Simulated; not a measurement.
# The potential step between two gates: 2H-WSSe under Zr2CCl2 MXene, AC

Two oppositely charged gates put a neutral stack in a displacement field D. The voltage between them is D/ε₀ times an electrical distance, shorter than the real one because the stack screens.

Set-up. Plane waves with PAW datasets (the program's set soft_2), r2SCAN-D4; isolated slab, charged sheets 5 Å from the outer atoms behind model barriers, atoms held. Voltages count from the uncharged case.

```
  run  D/ε₀ (V/nm)  step in an electron's potential, upper less lower gate (eV)
run 1        0.000                                                        0.000
run 2        0.543                                                        0.464
run 3        1.086                                                        0.927
run 4        2.171                                                        1.851
run 5        4.343                                                            ?
```

Q: Estimate the withheld value from the rows shown.

A least-squares line through the 4 rows shown has slope 0.8525 and intercept 0.0006; no row lies more than 0.001 eV off it. The size of the slope, 0.852 nm, is the electrical distance; the sheets are 2.237 nm apart, and screening reaches beyond the outer atoms. At 4.343 it gives 0.8525 × 4.343 + 0.0006 = 3.703 eV, beyond the rows fitted. Rounding and scatter of the rows alone allow about ±0.003 eV there.

The run itself gives 3.696 eV: a miss of −0.007 eV, or 0.2 % of the value. Screening stays linear to within 1 % over this range.

Caveats: The gates are model sheets, not atoms. Spin-orbit coupling is left out, which changes the bands of elements this heavy.

Wall times in the study that this comes from, which may hold more runs than are used here (r2SCAN-D4, Zr2WCSeSCl2, 8 atoms, cutoff 500 eV), all on 4 threads of Arm Neoverse V1, shared host:

| run | k-mesh | runs | wall time |
| --- | --- | --- | --- |
| cell relaxation | 12×12×1 | 1 | 5.4 min |
| SCF, bands and DOS | 24×24×1 | 3 | 3.4 to 4.3 min each |
| SCF and bands | 24×24×1 | 2 | 3.2 to 3.3 min each |

[Logs are printed without paths, hosts, clocks, repeated set-up lines and the standing remarks that a program may print on its own settings, such as how far it seeks lower states.]
